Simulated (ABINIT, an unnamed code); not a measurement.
# Converging GW for CdWO4 (P2/c) in ABINIT

Wanted: a converged G0W0 gap of CdWO4 (P2/c), or an estimate of the limit.

Method: LDA and many-body steps on it, plane waves, in ABINIT 10.8.3.

### 1. Set-up

Symmetry: P2/c, No. 13, monoclinic system. The conventional cell has a = 5.040 Å, b = 5.870 Å, c = 5.084 Å, α = 90.00°, β = 91.48°, γ = 90.00°. Nearest to Cd lie 6 O at 2.20 to 2.43 Å. Nearest to W lie 6 O at 1.78 to 2.15 Å. Nearest to O lie 2 W at 1.92 to 2.15 Å and 1 Cd at 2.20 Å. O has 1 W at 1.78 Å and 2 Cd at 2.28 to 2.43 Å nearest. Farther neighbours and most contacts between anions are not listed.

The cell and positions come from the Crystallography Open Database and are kept as given unless a step says otherwise. Spin-orbit coupling is left out unless a step names it.

### 2. Empty states on the mesh, 2×2×2 mesh, 281 bands

This step: ABINIT 10.8.3; DFT, LDA, plane waves, norm-conserving pseudopotentials.

The sums over transitions need many empty states on a uniform mesh; this step solves for them.

File run.abi:

```
acell 3*1.0 Angstrom
rprim 
  5.040000000000 -0.000000000000 -0.000000000000
  -0.000000000000 5.870100000000 -0.000000000000
  -0.130957318200 -0.000000000000 5.082413107100
ntypat 3
znucl 48 74 8
natom 12
typat 1 1 2 2 3 3 3 3 3 3 3 3
xred 
  0.500000000000 0.697290000000 0.250000000000
  0.500000000000 0.302710000000 0.750000000000
  0.000000000000 0.178550000000 0.250000000000
  0.000000000000 0.821450000000 0.750000000000
  0.201800000000 0.095500000000 0.950400000000
  0.798200000000 0.095500000000 0.549600000000
  0.798200000000 0.904500000000 0.049600000000
  0.201800000000 0.904500000000 0.450400000000
  0.242000000000 0.370300000000 0.383900000000
  0.758000000000 0.370300000000 0.116100000000
  0.758000000000 0.629700000000 0.616100000000
  0.242000000000 0.629700000000 0.883900000000
pp_dirpath "pseudos"
pseudos "Cd.upf, W.upf, O.upf"
ecut 47
ngkpt 2 2 2
nshiftk 1
shiftk 0 0 0
kptopt 1
chksymbreak 0
iscf -2
irdden 1
istwfk *1
nband 281
nbdbuf 24
tolwfr 1e-09
nstep 60
prtvol 0
indata_prefix "in"
outdata_prefix "out"
tmpdata_prefix "tmp"
```

On the command line:

```
$ OMP_NUM_THREADS=1 mpirun -n 4 abinit run.abi > log
```

Numbers of over 12 decimals in the logs are rounded to 6 here.

Log:

```text
.Version 10.8.3 of ABINIT. v10.8.2 released Aug 2026.

 Symmetries : space group P2/c (# 13); Bravais mP (primitive monocl.)
[... echo of the input left out ...]
== DATASET  1 ==================================================================
-   mpi_nproc: 4, omp_nthreads: 1 (-1 if OMP is not activated)

--- !DatasetInfo
iteration_state: {dtset: 1, }
dimensions: {natom: 12, nkpt: 8, mband: 281, nsppol: 1, nspinor: 1, nspden: 1, mpw: 15656, }
cutoff_energies: {ecut:  47.0, pawecutdg:  -1.0, }
[...]
2.58525    2.59463    2.60822    2.61104    2.62943    2.64143    2.64188    2.64617
   2.65071    2.66125    2.67131    2.67149    2.68123    2.69222    2.70877    2.72373
   2.73490
 prteigrs : prtvol=0 or 1, do not print more k-points.

== END DATASET(S) ==============================================================
================================================================================

 -outvars: echo values of variables after computation  --------
            nband         281
             nkpt           8
          spgroup          13
 [... the other variables as echoed above ...]

 Calculation completed.
```

It took 16 min on 4 MPI ranks of Intel Xeon Platinum 8488C (Sapphire Rapids), shared host; peak memory 1.1 GiB.

This step gave:

```yaml
gap: 2.998 eV
k_of_the_valence_top: 0, 0.5, 0
k_of_the_conduction_bottom: 0, 0.5, 0
least_direct_gap: 2.998 eV
k_points_computed: 8
lowest_point_of_the_top_converged_band_above_the_valence_top: 63.1892 eV
```

On this mesh the gap is 2.998 eV.

The density comes from a self-consistent run that is not shown.

### 3. Screening, 2×2×2 mesh, 82 bands, screening to 51.7 eV

The RPA dielectric matrix is built and inverted for each q.

This step: RPA screening on LDA, plane waves, norm-conserving pseudopotentials.

run.abi: that of step 2 with these lines changed.

```diff
@@ -30,10 +30,11 @@
 chksymbreak 0
-iscf -2
-irdden 1
 istwfk *1
-nband 281
-nbdbuf 24
-tolwfr 1e-09
-nstep 60
-prtvol 0
+occopt 1
+irdwfk 1
+optdriver 3
+nband 82
+ecuteps 1.9
+inclvkb 2
+awtr 1
+symchi 1
 indata_prefix "in"
```

Log:

```text
.Version 10.8.3 of ABINIT. v10.8.2 released Aug 2026.

 Symmetries : space group P2/c (# 13); Bravais mP (primitive monocl.)
[... echo of the input left out ...]
== DATASET  1 ==================================================================
-   mpi_nproc: 4, omp_nthreads: 1 (-1 if OMP is not activated)

--- !DatasetInfo
iteration_state: {dtset: 1, }
dimensions: {natom: 12, nkpt: 8, mband: 82, nsppol: 1, nspinor: 1, nspden: 1, mpw: 15656, }
cutoff_energies: {ecut:  47.0, pawecutdg:  -1.0, }
electrons: {nelect:   1.16000000E+02, charge:   0.00000000E+00, occopt:   1.00000000E+00, tsmear:   1.00000000E-02, }

 SCREENING: Calculation of the susceptibility and dielectric matrices

 Based on a program developped by R.W. Godby, V. Olevano, G. Onida, and L. Reining.
 Incorporated in ABINIT by V. Olevano, G.-M. Rignanese, and M. Torrent.
.Using double precision arithmetic ; gwpc =  8

[... cell and pseudopotentials left out ...]
--------------------------------------------------------------------------------

 ==== K-mesh for the wavefunctions ====
 Number of points in the irreducible wedge :     8
[... list of points left out ...]
 Together with  4 symmetry operations and time-reversal symmetry
 yields     8 points in the full Brillouin Zone.

 ==== Q-mesh for the screening function ====
 Number of points in the irreducible wedge :     8
[... list of points left out ...]
 Together with  4 symmetry operations and time-reversal symmetry
 yields     8 points in the full Brillouin Zone.

 setmesh: FFT mesh size selected  =    36x   45x   36
          total number of points  =        58320

 vcoul_init : cutoff-mode = AUXILIARY_FUNCTION
 q-points for optical limit:   1
     1)      0.000010    0.000020    0.000030

- screening: taking advantage of time-reversal symmetry
- Maximum band index for partially occupied states nbvw = 58
- Remaining bands to be divided among processors   nbcw = 24
- Number of bands treated by each node ~6

 Number of electrons calculated from density =  116.0000; Expected =  116.0000
 average of density, n =  0.114318
 r_s =    1.2782
 omega_plasma =   32.6147 [eV]

 calculating chi0 at frequencies [eV] :
  1    0.000000E+00    0.000000E+00
  2    0.000000E+00    3.261469E+01

--------------------------------------------------------------------------------
  q-point number  1        q = ( 0.000000, 0.000000, 0.000000) [r.l.u.]
--------------------------------------------------------------------------------
[... chi0 elements left out ...]
 For q-point:  0.000010 0.000020 0.000030
  dielectric constant =   4.6977
  dielectric constant without local fields =   5.2175

  Average fulfillment of the sum rule on Im[epsilon] for q-point    1 :     16.20  [%]
[... wings left out ...]
  q-point number  2        q = ( 0.500000, 0.000000, 0.000000) [r.l.u.]
--------------------------------------------------------------------------------
[... chi0 elements left out ...]
  Average fulfillment of the sum rule on Im[epsilon] for q-point    2 :     21.34  [%]

 [... 6 further q-points ...]
```

It took 1.7 min on 4 MPI ranks; peak memory 4.2 GiB.

This step gave:

```yaml
eps_infinity_with_local_fields_on_this_mesh_along_the_program_s_q_direction: 4.698
the_same_without_local_fields: 5.218
plasma_frequency: 32.61 eV
plane_waves_in_the_screening_matrix: 131
```

Local fields lower ε∞ by 10 %. On a Γ-centred mesh this coarse the value itself is usually too large, while a short band sum pulls it down.

### 4. 82 bands, 51.7 eV

The self-energy is evaluated for the states that the input lists, and the levels follow from it, in one-shot runs by the linearised quasiparticle equation.

This step: G0W0 on LDA, plane waves, norm-conserving pseudopotentials.

run.abi: that of step 3 with these lines changed.

```diff
@@ -33,8 +33,17 @@
 irdwfk 1
-optdriver 3
+optdriver 4
 nband 82
+gwcalctyp 0
+ecutsigx 47
+symsigma 1
+nkptgw 2
+kptgw 
+  0.0000000000 0.5000000000 0.0000000000
+  0.0000000000 0.0000000000 0.0000000000
+bdgw 
+  57 61
+  57 60
 ecuteps 1.9
-inclvkb 2
-awtr 1
-symchi 1
+irdscr 1
+ppmodel 1
 indata_prefix "in"
```

Log:

```text
.Version 10.8.3 of ABINIT. v10.8.2 released Aug 2026.

 Symmetries : space group P2/c (# 13); Bravais mP (primitive monocl.)
[... echo of the input left out ...]
== DATASET  1 ==================================================================
-   mpi_nproc: 4, omp_nthreads: 1 (-1 if OMP is not activated)

--- !DatasetInfo
iteration_state: {dtset: 1, }
dimensions: {natom: 12, nkpt: 8, mband: 82, nsppol: 1, nspinor: 1, nspden: 1, mpw: 15656, }
cutoff_energies: {ecut:  47.0, pawecutdg:  -1.0, }
electrons: {nelect:   1.16000000E+02, charge:   0.00000000E+00, occopt:   1.00000000E+00, tsmear:   1.00000000E-02, }

 SIGMA: Calculation of the GW corrections

 Based on a program developped by R.W. Godby, V. Olevano, G. Onida, and L. Reining.
 Incorporated in ABINIT by V. Olevano, G.-M. Rignanese, and M. Torrent.
.Using double precision arithmetic ; gwpc =  8

[... cell and pseudopotentials left out ...]
--------------------------------------------------------------------------------

 ==== K-mesh for the wavefunctions ====
 Number of points in the irreducible wedge :     8
[... list of points left out ...]
 Together with  4 symmetry operations and time-reversal symmetry
 yields     8 points in the full Brillouin Zone.

 ==== Q-mesh for screening function ====
 Number of points in the irreducible wedge :     8
[... list of points left out ...]
 Together with  4 symmetry operations and time-reversal symmetry
 yields     8 points in the full Brillouin Zone.

 vcoul_init : cutoff-mode = AUXILIARY_FUNCTION
 q-points for optical limit:   1
     1)      0.000010    0.000020    0.000030
 setmesh: FFT mesh size selected  =    60x   72x   60
          total number of points  =       259200

 Number of electrons calculated from density =  116.0000; Expected =  116.0000
 average of density, n =  0.114318
 r_s =    1.2782
 omega_plasma =   32.6147 [eV]

 === KS Band Gaps ===
  >>>> For spin  1
   Minimum direct gap =   2.9976 [eV], located at k-point      :   0.0000  0.5000  0.0000
   Fundamental gap    =   2.9976 [eV], Top of valence bands at :   0.0000  0.5000  0.0000
                                       Bottom of conduction at :   0.0000  0.5000  0.0000
 SIGMA fundamental parameters:
 PLASMON POLE MODEL  1
 number of plane-waves for SigmaX                15641
 number of plane-waves for SigmaC and W            131
 number of plane-waves for wavefunctions         15641
 number of bands                                    82
 number of independent spin polarizations            1
 number of spinorial components                      1
 number of k-points in IBZ                           8
 number of q-points in IBZ                           8
 number of symmetry operations                       4
 number of k-points in BZ                            8
 number of q-points in BZ                            8
 number of frequencies for dSigma/dE                 9
 frequency step for dSigma/dE [eV]                0.25
 number of omega for Sigma on real axis              0
 max omega for Sigma on real axis  [eV]           0.00
 zcut for avoiding poles [eV]                     0.10

 EPSILON^-1 parameters (SCR file):
 dimension of the eps^-1 matrix on file            131
 dimension of the eps^-1 matrix used               131
 number of plane-waves for wavefunctions         15641
 number of bands                                    82
 number of q-points in IBZ                           8
 number of frequencies                               2
 number of real frequencies                          1
 number of imag frequencies                          1

 matrix elements of self-energy operator (all in [eV])

 Perturbative Calculation

--- !SelfEnergy_ee
iteration_state: {dtset: 1, }
kpoint     : [   0.000,    0.500,    0.000, ]
spin       : 1
KS_gap     :    2.998
QP_gap     :    5.595
Delta_QP_KS:    2.597
data: !SigmaeeData |
     Band     E0 <VxcDFT>   SigX SigC(E0)      Z dSigC/dE  Sig(E)    E-E0       E
       57   4.958 -19.439 -24.445   5.001   0.755  -0.324 -19.443  -0.004   4.954
       58   5.524 -20.960 -25.788   4.783   0.769  -0.300 -20.994  -0.035   5.489
       59   8.521 -17.109 -11.449  -2.517   0.816  -0.226 -14.546   2.563  11.084
       60   9.410 -16.657 -11.695  -2.578   0.807  -0.239 -14.732   1.924  11.335
       61   9.411 -18.189 -11.695  -2.578   0.807  -0.239 -15.028   3.161  12.573

--- !SelfEnergy_ee
iteration_state: {dtset: 1, }
kpoint     : [   0.000,    0.000,    0.000, ]
spin       : 1
KS_gap     :    3.643
QP_gap     :    6.162
Delta_QP_KS:    2.520
data: !SigmaeeData |
     Band     E0 <VxcDFT>   SigX SigC(E0)      Z dSigC/dE  Sig(E)    E-E0       E
       57   5.217 -19.763 -24.770   5.012   0.756  -0.322 -19.759   0.004   5.221
       58   5.262 -20.830 -25.536   4.651   0.771  -0.297 -20.873  -0.042   5.219
       59   8.904 -17.169 -11.869  -2.248   0.812  -0.232 -14.692   2.477  11.381
       60   9.354 -18.087 -12.337  -2.534   0.802  -0.246 -15.507   2.580  11.934

== END DATASET(S) ==============================================================
================================================================================

 -outvars: echo values of variables after computation  --------
           etotal      0.0000000000E+00
            nband          82
             nkpt           8
          spgroup          13
 [... the other variables as echoed above ...]

 Calculation completed.
```

Run time: 10 s. Hardware: 4 MPI ranks; peak memory 2.6 GiB; 40 s of CPU time.

This step gave:

```
G0W0 gap on the points computed              : 5.595 eV
starting gap on the mesh                     : 2.998 eV
k of the valence top                         : 0, 0.5, 0
k of the conduction bottom                   : 0, 0.5, 0
Z at the valence top                         : 0.769
Z at the conduction bottom                   : 0.816
least direct G0W0 gap on the computed points : 5.595 eV
```

The gap on the mesh goes from 3.00 eV to 5.59 eV, a correction of +2.60 eV.

### 5. Screening, 2×2×2 mesh, 139 bands, screening to 98 eV

This step: RPA screening on LDA, plane waves, norm-conserving pseudopotentials.

run.abi: that of step 4 with these lines changed.

```diff
@@ -33,17 +33,8 @@
 irdwfk 1
-optdriver 4
-nband 82
-gwcalctyp 0
-ecutsigx 47
-symsigma 1
-nkptgw 2
-kptgw 
-  0.0000000000 0.5000000000 0.0000000000
-  0.0000000000 0.0000000000 0.0000000000
-bdgw 
-  57 61
-  57 60
-ecuteps 1.9
-irdscr 1
-ppmodel 1
+optdriver 3
+nband 139
+ecuteps 3.6
+inclvkb 2
+awtr 1
+symchi 1
 indata_prefix "in"
```

Log:

```text
.Version 10.8.3 of ABINIT. v10.8.2 released Aug 2026.

 Symmetries : space group P2/c (# 13); Bravais mP (primitive monocl.)
[... echo of the input left out ...]
== DATASET  1 ==================================================================
-   mpi_nproc: 4, omp_nthreads: 1 (-1 if OMP is not activated)

--- !DatasetInfo
iteration_state: {dtset: 1, }
dimensions: {natom: 12, nkpt: 8, mband: 139, nsppol: 1, nspinor: 1, nspden: 1, mpw: 15656, }
cutoff_energies: {ecut:  47.0, pawecutdg:  -1.0, }
electrons: {nelect:   1.16000000E+02, charge:   0.00000000E+00, occopt:   1.00000000E+00, tsmear:   1.00000000E-02, }

 SCREENING: Calculation of the susceptibility and dielectric matrices

 Based on a program developped by R.W. Godby, V. Olevano, G. Onida, and L. Reining.
 Incorporated in ABINIT by V. Olevano, G.-M. Rignanese, and M. Torrent.
.Using double precision arithmetic ; gwpc =  8

[... cell and pseudopotentials left out ...]
--------------------------------------------------------------------------------

 ==== K-mesh for the wavefunctions ====
 Number of points in the irreducible wedge :     8
[... list of points left out ...]
 Together with  4 symmetry operations and time-reversal symmetry
 yields     8 points in the full Brillouin Zone.

 ==== Q-mesh for the screening function ====
 Number of points in the irreducible wedge :     8
[... list of points left out ...]
 Together with  4 symmetry operations and time-reversal symmetry
 yields     8 points in the full Brillouin Zone.

 setmesh: FFT mesh size selected  =    40x   45x   40
          total number of points  =        72000

 vcoul_init : cutoff-mode = AUXILIARY_FUNCTION
 q-points for optical limit:   1
     1)      0.000010    0.000020    0.000030

- screening: taking advantage of time-reversal symmetry
- Maximum band index for partially occupied states nbvw = 58
- Remaining bands to be divided among processors   nbcw = 81
- Number of bands treated by each node ~20

 Number of electrons calculated from density =  116.0000; Expected =  116.0000
 average of density, n =  0.114318
 r_s =    1.2782
 omega_plasma =   32.6147 [eV]

 calculating chi0 at frequencies [eV] :
  1    0.000000E+00    0.000000E+00
  2    0.000000E+00    3.261469E+01

--------------------------------------------------------------------------------
  q-point number  1        q = ( 0.000000, 0.000000, 0.000000) [r.l.u.]
--------------------------------------------------------------------------------
[... chi0 elements left out ...]
 For q-point:  0.000010 0.000020 0.000030
  dielectric constant =   5.0163
  dielectric constant without local fields =   5.6400

  Average fulfillment of the sum rule on Im[epsilon] for q-point    1 :     35.99  [%]
[... wings left out ...]
  q-point number  2        q = ( 0.500000, 0.000000, 0.000000) [r.l.u.]
--------------------------------------------------------------------------------
[... chi0 elements left out ...]
  Average fulfillment of the sum rule on Im[epsilon] for q-point    2 :     42.38  [%]

 [... 6 further q-points ...]
```

It took 5.9 min on 4 MPI ranks; peak memory 5.1 GiB.

This step gave:

| Quantity | Value |
| --- | --- |
| ε∞ with local fields, on this mesh, along the program's q direction | 5.016 |
| the same without local fields | 5.64 |
| plasma frequency | 32.61 eV |
| plane waves in the screening matrix | 327 |

[end of part 1 of 2]

[Paths, hosts, dates, memory and timing lines, banners, echoed tables and standing remarks are left out of the program output.]

[Logs are printed without paths, hosts, clocks, repeated set-up lines and the standing remarks that a program may print on its own settings, such as how far it seeks lower states.]

[Runs of the session that timed out or met a known fault of the program may be left out.]

[Hosts, paths, dates, database ids (printed as entryN), source tags and the programs' standing remarks are cut or masked in the printed files.]

[G0W0 gaps are taken among the corrected bands and points alone; a level outside them can change the order at an edge.]

[Where the unnamed code stands beside ABINIT at settings called matched, ABINIT's density can come from a denser mesh and the files from another edition; pairs whose starting gaps differed by over 0.03 eV were left out, so agreement reads better than it is.]
